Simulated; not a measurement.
Entries from a set of simulations; values are calculated unless marked as measured.

### How Mg(0001) screens a field

The cell holds 5 atoms: 5 Mg. Its edges and angles: a = 3.210 Å, b = 3.210 Å, c = 28.426 Å, α = 90.0°, β = 90.0°, γ = 60.0°. Vacuum lies along c.

| Item | Value |
| --- | --- |
| method | plane-wave DFT, PBE, built-in PAW (and 1 further level or step) |
| program | unnamed code |
| settings of one run | cutoff 420 eV, 18×18×1 k-mesh, smearing width 0.1 eV, metal Mg, face 0001, 5 layers |
| cost | 10 runs, 72 s in all on 2 threads of AMD EPYC 9R45, shared host (the runs of this entry) |
| notes | The program’s warnings: xc potential rough in thin density. The atoms are held at bulk positions with the tabulated experimental lattice constant. |
| work function | 3.73 eV |
| image plane, upper face | 1.97 Å |
| induced electrons on the upper face over ε₀E | -0.994 |
| equivalent conductor thickness p/(ε₀AE) | 14.3 Å |
| inner field over outer field | 7.1e-4 |

The induced charge has its centre 1.97 Å outside the outermost atoms; this is the plane from which a capacitor's gap or an image potential counts. The equivalent conductor thickness exceeds the distance between the outer atoms by 3.86 Å, about the sum of the two image-plane distances.

[Hosts, paths, dates, database ids (printed as entryN), source tags and the programs' standing remarks are cut or masked in the printed files.]

[Maps of the electrostatic potential energy from the program leave out the sawtooth potential of an applied field or a dipole correction, so their vacuum need not be flat; planar profiles and work functions include it.]
